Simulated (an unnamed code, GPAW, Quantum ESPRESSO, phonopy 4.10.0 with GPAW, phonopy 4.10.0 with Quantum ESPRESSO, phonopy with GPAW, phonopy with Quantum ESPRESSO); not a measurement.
# TlH3 (Pm-3m): converging finite-displacement phonons

Wanted: convergence of finite-displacement phonons of TlH3 (Pm-3m).

Calculated with Quantum ESPRESSO 7.5; DFT LDA, scalar-relativistic, plane waves, JTH PAW pseudopotentials (first level).

Most raw output is cut from this account.

The structure was built from a prototype and need not be the compound's stable phase.

## 1. Set-up

The structure is cubic, space group Pm-3m (No. 221). Conventional cell: a = 4.433 Å, b = 4.433 Å, c = 4.433 Å, α = 90.00°, β = 90.00°, γ = 90.00°. Tl has 6 H at 2.22 Å nearest. Nearest to H lie 2 Tl at 2.22 Å. Farther neighbours are not listed.

## 2. A probe with smearing

A cheap run with smearing and empty bands tells whether the crystal has a gap, which sets the smearing width and the k meshes later on.

This step: DFT LDA, scalar-relativistic, plane waves, PAW; PAW set soft_1 (unnamed code).

input.yaml

```yaml
crystal:
  lattice:
    - [4.4329, 0.0, 0.0]
    - [0.0, 4.4329, 0.0]
    - [0.0, 0.0, 4.4329]
  atoms:
    - { symbol: Tl, position: [0.0, 0.0, 0.0] }
    - { symbol: H, position: [0.5, 0.0, 0.0] }
    - { symbol: H, position: [0.0, 0.5, 0.0] }
    - { symbol: H, position: [0.0, 0.0, 0.5] }
kpoints:
  mp_grid: { grid: [4, 4, 4] }
hamiltonian:
  xc: lda
  pseudopotentials: { kind: paw, paw: { folder: soft_1 }, xc_functional: pbe }
scf:
  occupations: { method: gaussian, width: 0.1 }
output:
  forces: true
  stress: true
  eigenvalues: true
```

On the command line:

```
dft run input.yaml --threads 4 --pin off --max-ram 9216MiB --backend cpu --events-out ev --progress --plain --runs-dir out
```

Run time: 0.64 s. Hardware: 4 threads of Intel Xeon at 2.70GHz, shared host; peak memory 0.31 GiB.

Worked out from the results:

```
pressure          : -8.207 GPa
volume per atom   : 21.78 Å³
gap on the k-mesh : 0 eV
```

No gap opens on this mesh, so smearing is kept; the start stands at -8.2 GPa.

## 3. Relaxing the cell, Quantum ESPRESSO LDA

A level has its own equilibrium cell, which is sought here; levels that aren't relaxed below take the first one's cell. Plane waves with JTH PAW potentials: the basis doesn't move with the atoms and converges with the cutoff.

This step: DFT LDA, scalar-relativistic, plane waves, JTH PAW pseudopotentials (Quantum ESPRESSO 7.5).

relax.py

```python
import os
import numpy as np
from ase.io import read, write
from ase.calculators.espresso import Espresso, EspressoProfile
from ase.constraints import FixSymmetry
from ase.optimize import BFGS
from ase.filters import FrechetCellFilter

def calculator(label):
    return Espresso(profile=EspressoProfile(command='mpirun -n 4 pw.x -nk 4', pseudo_dir=os.path.abspath('pseudo')), directory=label,
                    pseudopotentials={'Tl': 'Tl.upf', 'H': 'H.upf'}, kpts=(10, 10, 10),
                    input_data=dict(ecutwfc=54.0, ecutrho=270.0, occupations='smearing', smearing='fd', degauss=0.00735, conv_thr=1e-10,
                                    mixing_beta=0.7, electron_maxstep=200, tprnfor=True, tstress=True, disk_io='none'))

atoms = read('POSCAR')
atoms.set_constraint(FixSymmetry(atoms, symprec=1e-3))
atoms.calc = calculator('relax')
opt = BFGS(FrechetCellFilter(atoms), trajectory='relax.traj')
if not opt.run(fmax=0.002, steps=80):
    raise RuntimeError('relaxation not converged')
print('cell', atoms.cell.cellpar().round(4), 'volume per atom', round(atoms.get_volume() / len(atoms), 4))
```

POSCAR

```
Tl H 
 1.0000000000000000
     4.4329000000000001    0.0000000000000000    0.0000000000000000
     0.0000000000000000    4.4329000000000001    0.0000000000000000
     0.0000000000000000    0.0000000000000000    4.4329000000000001
 Tl  H  
   1   3
Direct
  0.0000000000000000  0.0000000000000000  0.0000000000000000
  0.5000000000000000  0.0000000000000000  0.0000000000000000
  0.0000000000000000  0.5000000000000000  0.0000000000000000
  0.0000000000000000  0.0000000000000000  0.5000000000000000
```

On the command line:

```
python relax.py
```

Relaxation path:

```tsv
step	energy less that of the first step (eV)	volume (Å³)
1	0.0000	87.11
2	-0.0525	86.07
3	-0.6268	74.08
4	-0.9949	63.76
5	-1.0596	54.96
6	-1.0782	57.49
7	-1.0780	57.21
```

```tsv
cell as run	before	after	change
a (Å)	4.433	3.853	-13.1 %
b (Å)	4.433	3.853	-13.1 %
c (Å)	4.433	3.853	-13.1 %
volume (Å³/atom)	21.78	14.30	-34.3 %
```

Final coordinates:

```
CELL_PARAMETERS angstrom
3.85328 0.00000 0.00000
0.00000 3.85328 0.00000
0.00000 0.00000 3.85328
ATOMIC_POSITIONS crystal
Tl 0.00000 0.00000 0.00000
H 0.50000 0.00000 0.00000
H 0.00000 0.50000 0.00000
H 0.00000 0.00000 0.50000
```

Numbers from this step:

- volume per atom: 14.30 Å³

The cutoff is raised for this step, since the stress converges more slowly than the forces and a low one would shrink the cell.

## 4. Forces on displaced atoms, Quantum ESPRESSO LDA (own cell)

At the zone centre all cells move alike, so single atoms of the unit cell are moved, by 0.02 Å along the few directions that symmetry leaves unlike. A plane-wave run of another program serves as the yardstick of the series.

forces.py

```python
import os
import numpy as np
from ase.io import read, write
from ase.calculators.espresso import Espresso, EspressoProfile
from glob import glob

def calculator(label):
    return Espresso(profile=EspressoProfile(command='mpirun -n 4 pw.x -nk 4', pseudo_dir=os.path.abspath('pseudo')), directory=label,
                    pseudopotentials={'Tl': 'Tl.upf', 'H': 'H.upf'}, kpts=(10, 10, 10),
                    input_data=dict(ecutwfc=40.0, ecutrho=200.0, occupations='smearing', smearing='fd', degauss=0.00735, conv_thr=1e-10,
                                    mixing_beta=0.7, electron_maxstep=200, tprnfor=True, tstress=False, disk_io='none'))

forces = []
for name in sorted(glob('POSCAR-*')):
    atoms = read(name, format='vasp')
    atoms.calc = calculator(name.replace('POSCAR', 'disp'))
    forces.append(atoms.get_forces())
    print(name, 'energy', round(atoms.get_potential_energy(), 6), 'eV  largest force', round(float(abs(forces[-1]).max()), 5), 'eV/A', flush=True)
np.save('forces.npy', np.array(forces))
```

POSCAR

```
Tl H 
 1.0000000000000000
     3.8532834999999976    0.0000000000000000    0.0000000000000000
     0.0000000000000000    3.8532834999999976    0.0000000000000000
     0.0000000000000000    0.0000000000000000    3.8532834999999976
 Tl  H  
   1   3
Direct
  0.0000000000000000  0.0000000000000000  0.0000000000000000
  0.5000000000000000  0.0000000000000000  0.0000000000000000
  0.0000000000000000  0.5000000000000000  0.0000000000000000
  0.0000000000000000  0.0000000000000000  0.5000000000000000
```

displace.py

```python
import phonopy
from phonopy.interface.calculator import read_crystal_structure, write_supercells_with_displacements

cell, info = read_crystal_structure('POSCAR', interface_mode='vasp')
ph = phonopy.Phonopy(cell, supercell_matrix=[1, 1, 1], primitive_matrix='P')
ph.generate_displacements(distance=0.02)
write_supercells_with_displacements('vasp', ph.supercell, ph.supercells_with_displacements)
ph.save('phonopy_disp.yaml')
print(len(ph.supercells_with_displacements), 'displaced supercells of', len(ph.supercell), 'atoms')
```

On the command line:

```
python displace.py
python forces.py
```

The largest force component is 0.11 eV/Å. The forces are taken at 40 Ry, well under the cutoff of the relaxation, so they carry a larger basis error.

## 5. From forces to phonons, Quantum ESPRESSO LDA (own cell)

Forces over shifts give the constants, symmetry fills in the rest, and the drift of the forces is removed so that the acoustic modes vanish at Γ.

phonons.py

```python
import numpy as np
import phonopy

ph = phonopy.load('phonopy_disp.yaml', produce_fc=False, is_nac=False)
f = np.load('forces.npy')
ph.forces = f - f.mean(axis=1, keepdims=True)
ph.produce_force_constants()
ph.symmetrize_force_constants()
ph.run_qpoints([[0, 0, 0]])
print('THz', np.round(ph.qpoints.frequencies[0], 3))
ph.set_irreps([0, 0, 0], degeneracy_tolerance=0.05)
ph.show_irreps()
```

On the command line:

```
python phonons.py
```

Numbers from this step:

```
highest optical zone-centre mode (no LO-TO term) : 1493 cm⁻¹
lowest optical zone-centre mode                  : 393.3 cm⁻¹
```

No LO-TO term; unit eigenvectors of the mass-weighted matrix. Modes at Γ, with each element's share of the kinetic energy:

```tsv
mode	frequency (cm⁻¹)	symmetry	Tl %	H %
1	0.0	T1u	99	1
2	0.0	T1u	99	1
3	0.0	T1u	99	1
4	393.3	T1u	1	99
5	393.3	T1u	1	99
6	393.3	T1u	1	99
7	416.3	T2u	0	100
8	416.3	T2u	0	100
9	416.3	T2u	0	100
10	1493.2	T1u	0	100
11	1493.2	T1u	0	100
12	1493.2	T1u	0	100
```

Displacements in mode 4 (393.3 cm⁻¹), the largest set to 1:
```
Tl1  0.00  0.00 -0.01
H2   0.00  0.20  1.00
H3   0.00  0.06  1.00
H4   0.00  0.20  0.32
```

Displacements in mode 12 (1493.2 cm⁻¹), the largest set to 1:
```
Tl1  0.00  0.00  0.00
H2   0.00  0.01 -0.16
H3   0.00 -0.03 -0.16
H4   0.00  0.01  1.00
```

The lowest optical mode at Γ lies at 393 cm⁻¹.

## 6. Displaced cells, smearing 0.1 eV

Smearing blurs the Fermi surface: a wide one hides anomalies, a narrow one needs more k-points. Plane waves don't move with the atoms and converge with the cutoff; the PAW setups add fixed atomic parts.

This step: DFT LDA, scalar-relativistic, plane waves, GPAW PAW setups (GPAW 26.7.0).

forces.py

```python
import os
import numpy as np
from ase.io import read, write
from gpaw import GPAW, PW, FermiDirac
from glob import glob
from ase.parallel import parprint, world

def calculator(label):
    return GPAW(mode=PW(650), xc='LDA', kpts={'size': (12, 12, 12), 'gamma': True}, occupations=FermiDirac(0.1),
                convergence={'forces': 1e-4, 'density': 1e-7}, maxiter=200, txt=label + '.txt')

forces = []
for name in sorted(glob('POSCAR-*')):
    atoms = read(name, format='vasp')
    atoms.calc = calculator(name.replace('POSCAR', 'disp'))
    forces.append(atoms.get_forces())
    parprint(name, 'energy', round(atoms.get_potential_energy(), 6), 'eV  largest force', round(float(abs(forces[-1]).max()), 5), 'eV/A', flush=True)
if world.rank == 0:
    np.save('forces.npy', np.array(forces))
```

POSCAR is that of step 4.

displace.py is that of step 4.

On the command line:

```
python displace.py
mpirun -n 4 gpaw python forces.py
```

The largest force component is 0.11 eV/Å.

## 7. Force constants by phonopy, smearing 0.1 eV

phonons.py is that of step 5.

On the command line:

```
python phonons.py
```

The highest optical mode goes from 1493 cm⁻¹ in the first run to 1489 cm⁻¹ in the same cell.

## 8. Side by side: Quantum ESPRESSO LDA JTH PAW 40 (own cell) and GPAW LDA 650, width 0.1 eV

Both runs label their modes, so like is set beside like.

Numbers from this step:

```yaml
root_mean_square_difference: 33.98 cm⁻¹
largest_difference: 45.85 cm⁻¹
```

Optical modes, paired by symmetry label. Frequencies side by side, by row:

```tsv
q (reciprocal lattice)	mode	Quantum ESPRESSO LDA JTH PAW 40 (own cell) (cm⁻¹)	GPAW LDA 650, width 0.1 eV (cm⁻¹)
0 0 0	4	393.3	439.1
0 0 0	5	393.3	439.1
0 0 0	6	393.3	439.1
0 0 0	7	416.3	452.9
0 0 0	8	416.3	452.9
0 0 0	9	416.3	452.9
0 0 0	10	1493	1489
0 0 0	11	1493	1489
0 0 0	12	1493	1489
```

The largest difference on the solved modes is 45.9 cm⁻¹, 3.1 % of the first level's highest frequency, on a mode that goes from 393 to 439 cm⁻¹.

## 9. Forces on displaced atoms, smearing 0.02 eV

Edit forces.py of step 6 so:

```diff
@@ -8,3 +8,3 @@
 def calculator(label):
-    return GPAW(mode=PW(650), xc='LDA', kpts={'size': (12, 12, 12), 'gamma': True}, occupations=FermiDirac(0.1),
+    return GPAW(mode=PW(650), xc='LDA', kpts={'size': (12, 12, 12), 'gamma': True}, occupations=FermiDirac(0.02),
                 convergence={'forces': 1e-4, 'density': 1e-7}, maxiter=200, txt=label + '.txt')
```

POSCAR is that of step 6.

displace.py is that of step 6.

On the command line:

```
python displace.py
mpirun -n 4 gpaw python forces.py
```

The largest force component is 0.11 eV/Å.

## 10. Force constants by phonopy, smearing 0.02 eV

phonons.py is that of step 7.

On the command line:

```
python phonons.py
```

The highest optical mode goes from 1493 cm⁻¹ in the first run to 1489 cm⁻¹ in the same cell.

## 11. Side by side: Quantum ESPRESSO LDA JTH PAW 40 (own cell) and GPAW LDA 650, width 0.02 eV

Numbers from this step:

- root-mean-square difference: 32.73 cm⁻¹
- largest difference: 45.19 cm⁻¹

Optical modes, paired by symmetry label. Frequencies side by side, by row:

```tsv
q (reciprocal lattice)	mode	Quantum ESPRESSO LDA JTH PAW 40 (own cell) (cm⁻¹)	GPAW LDA 650, width 0.02 eV (cm⁻¹)
0 0 0	4	393.3	438.5
0 0 0	5	393.3	438.5
0 0 0	6	393.3	438.5
0 0 0	7	416.3	382.4
0 0 0	8	416.3	382.4
0 0 0	9	416.3	382.4
0 0 0	10	1493	1489
0 0 0	11	1493	1489
0 0 0	12	1493	1489
```

The largest difference on the solved modes is 45.2 cm⁻¹, 3.0 % of the first level's highest frequency, on a mode that goes from 393 to 438 cm⁻¹.

## 12. Displaced cells, smearing 0.05 eV

Edit forces.py of step 9 so:

```diff
@@ -8,3 +8,3 @@
 def calculator(label):
-    return GPAW(mode=PW(650), xc='LDA', kpts={'size': (12, 12, 12), 'gamma': True}, occupations=FermiDirac(0.02),
+    return GPAW(mode=PW(650), xc='LDA', kpts={'size': (12, 12, 12), 'gamma': True}, occupations=FermiDirac(0.05),
                 convergence={'forces': 1e-4, 'density': 1e-7}, maxiter=200, txt=label + '.txt')
```

POSCAR is that of step 9.

displace.py is that of step 9.

On the command line:

```
python displace.py
mpirun -n 4 gpaw python forces.py
```

The largest force component is 0.11 eV/Å.

## 13. Force constants by phonopy, smearing 0.05 eV

phonons.py is that of step 10.

On the command line:

```
python phonons.py
```

The highest optical mode goes from 1493 cm⁻¹ in the first run to 1489 cm⁻¹ in the same cell.

## 14. The two compared: Quantum ESPRESSO LDA JTH PAW 40 (own cell) and GPAW LDA 650, width 0.05 eV

Modes are paired by rank here, not by symmetry.

Worked out from the results:

* root-mean-square difference: 30.6 cm⁻¹
* largest difference: 46.59 cm⁻¹

Mode numbers are those of the first run; the acoustic modes at Γ are left out. Frequencies side by side, by row:

```tsv
q (reciprocal lattice)	mode	Quantum ESPRESSO LDA JTH PAW 40 (own cell) (cm⁻¹)	GPAW LDA 650, width 0.05 eV (cm⁻¹)
0 0 0	4	393.3	439.9
0 0 0	5	393.3	439.9
0 0 0	6	393.3	439.9
0 0 0	7	416.3	441.2
0 0 0	8	416.3	441.2
0 0 0	9	416.3	441.2
0 0 0	10	1493	1489
0 0 0	11	1493	1489
0 0 0	12	1493	1489
```

The largest difference on the solved modes is 46.6 cm⁻¹, 3.1 % of the first level's highest frequency, between 393 and 440 cm⁻¹ as paired by rank.

## 15. Displaced cells, smearing 0.2 eV

Edit forces.py of step 12 so:

```diff
@@ -8,3 +8,3 @@
 def calculator(label):
-    return GPAW(mode=PW(650), xc='LDA', kpts={'size': (12, 12, 12), 'gamma': True}, occupations=FermiDirac(0.05),
+    return GPAW(mode=PW(650), xc='LDA', kpts={'size': (12, 12, 12), 'gamma': True}, occupations=FermiDirac(0.2),
                 convergence={'forces': 1e-4, 'density': 1e-7}, maxiter=200, txt=label + '.txt')
```

POSCAR is that of step 12.

displace.py is that of step 12.

On the command line:

```
python displace.py
mpirun -n 4 gpaw python forces.py
```

The largest force component is 0.11 eV/Å.

## 16. Force constants by phonopy, smearing 0.2 eV

phonons.py is that of step 13.

On the command line:

```
python phonons.py
```

The highest optical mode goes from 1493 cm⁻¹ in the first run to 1486 cm⁻¹ in the same cell.

## 17. The two compared: Quantum ESPRESSO LDA JTH PAW 40 (own cell) and GPAW LDA 650, width 0.2 eV

Numbers from this step:

```yaml
root_mean_square_difference: 27.39 cm⁻¹
largest_difference: 34.75 cm⁻¹
```

Optical modes, paired by symmetry label. Frequencies side by side, by row:

```tsv
q (reciprocal lattice)	mode	Quantum ESPRESSO LDA JTH PAW 40 (own cell) (cm⁻¹)	GPAW LDA 650, width 0.2 eV (cm⁻¹)
0 0 0	4	393.3	428.1
0 0 0	5	393.3	428.1
0 0 0	6	393.3	428.1
0 0 0	7	416.3	447.7
0 0 0	8	416.3	447.7
0 0 0	9	416.3	447.7
0 0 0	10	1493	1486
0 0 0	11	1493	1486
0 0 0	12	1493	1486
```

The largest difference on the solved modes is 34.8 cm⁻¹, 2.3 % of the first level's highest frequency, on a mode that goes from 393 to 428 cm⁻¹.

## 18. Forces on displaced atoms, smearing 0.4 eV

Edit forces.py of step 15 so:

```diff
@@ -8,3 +8,3 @@
 def calculator(label):
-    return GPAW(mode=PW(650), xc='LDA', kpts={'size': (12, 12, 12), 'gamma': True}, occupations=FermiDirac(0.2),
+    return GPAW(mode=PW(650), xc='LDA', kpts={'size': (12, 12, 12), 'gamma': True}, occupations=FermiDirac(0.4),
                 convergence={'forces': 1e-4, 'density': 1e-7}, maxiter=200, txt=label + '.txt')
```

POSCAR is that of step 15.

displace.py is that of step 15.

On the command line:

```
python displace.py
mpirun -n 4 gpaw python forces.py
```

The largest force component is 0.11 eV/Å.

## 19. Force constants by phonopy, smearing 0.4 eV

phonons.py is that of step 16.

On the command line:

```
python phonons.py
```

The highest optical mode goes from 1493 cm⁻¹ in the first run to 1478 cm⁻¹ in the same cell.

## 20. The two compared: Quantum ESPRESSO LDA JTH PAW 40 (own cell) and GPAW LDA 650, width 0.4 eV

Worked out from the results:

* root-mean-square difference: 17.11 cm⁻¹
* largest difference: 17.99 cm⁻¹

Optical modes, paired by symmetry label. Frequencies side by side, by row:

```tsv
q (reciprocal lattice)	mode	Quantum ESPRESSO LDA JTH PAW 40 (own cell) (cm⁻¹)	GPAW LDA 650, width 0.4 eV (cm⁻¹)
0 0 0	4	393.3	411.3
0 0 0	5	393.3	411.3
0 0 0	6	393.3	411.3
0 0 0	7	416.3	434.2
0 0 0	8	416.3	434.2
0 0 0	9	416.3	434.2
0 0 0	10	1493	1478
0 0 0	11	1493	1478
0 0 0	12	1493	1478
```

The largest difference on the solved modes is 18.0 cm⁻¹, 1.2 % of the first level's highest frequency, on a mode that goes from 393 to 411 cm⁻¹.

## 21. The ladder

Results are set side by side.

Optical modes at the zone centre, no LO-TO term. Levels:

```tsv
level	volume (Å³/atom)	highest (cm⁻¹)	median (cm⁻¹)	lowest optical (cm⁻¹)	imaginary modes
Quantum ESPRESSO LDA JTH PAW 40 (own cell)	14.3	1493	416.3	393.3	0
GPAW LDA 650, width 0.1 eV	14.3	1489	452.9	439.1	0
GPAW LDA 650, width 0.02 eV	14.3	1489	438.5	382.4	0
GPAW LDA 650, width 0.05 eV	14.3	1489	441.2	439.9	0
GPAW LDA 650, width 0.2 eV	14.3	1486	447.7	428.1	0
GPAW LDA 650, width 0.4 eV	14.3	1478	434.2	411.3	0
```

The highest mode spans 1477.9 to 1493.2 cm⁻¹ over the rows.

## 22. Outcome

| Quantity | Value |
| --- | --- |
| space group after relaxation | Pm-3m |
| highest and lowest optical mode, Quantum ESPRESSO LDA JTH PAW 40 (own cell) | 1493 and 393 cm⁻¹ |
| highest and lowest optical mode, GPAW LDA 650, width 0.1 eV | 1489 and 439 cm⁻¹ |
| highest and lowest optical mode, GPAW LDA 650, width 0.02 eV | 1489 and 382 cm⁻¹ |
| highest and lowest optical mode, GPAW LDA 650, width 0.05 eV | 1489 and 440 cm⁻¹ |
| highest and lowest optical mode, GPAW LDA 650, width 0.2 eV | 1486 and 428 cm⁻¹ |
| highest and lowest optical mode, GPAW LDA 650, width 0.4 eV | 1478 and 411 cm⁻¹ |
| highest optical zone-centre mode (no LO-TO term) (first level) | 1493 cm⁻¹ |

What this shows: Beside width 0.1 eV, width 0.05 eV and width 0.2 eV hold all modes within the tolerance of 15 cm⁻¹, while width 0.02 eV moves one by 70.6 cm⁻¹. Against the plane-wave reference width 0.1 eV misses by 2.3 % of its highest frequency (root mean square), an offset that the series doesn't resolve (program, basis, potentials); width 0.4 eV comes nearer, at 1.1 %. With Quantum ESPRESSO LDA the optical modes of TlH3 at the zone centre run from 393 to 1493 cm⁻¹, so it is stable at Γ. No row of the table has an imaginary mode at the zone centre; other wavevectors were not solved. All members share one cell. These are harmonic frequencies at zero temperature: anharmonic shifts and linewidths and thermal expansion are left out. Spin-orbit coupling is left out, which can matter for the heavy elements here. In a metal the frequencies hang on the k mesh and the smearing, most of all near Kohn anomalies. The unnamed code's run uses PAW files made for PBE under another functional. The structure is a hypothetical one, built on a prototype.

[Host names and launcher messages were left out of these logs when they were recorded.]

[Logs are printed without paths, hosts, clocks, repeated set-up lines and the standing remarks that a program may print on its own settings, such as how far it seeks lower states.]

[Hosts, paths, dates, database ids (printed as entryN), source tags and the programs' standing remarks are cut or masked in the printed files.]
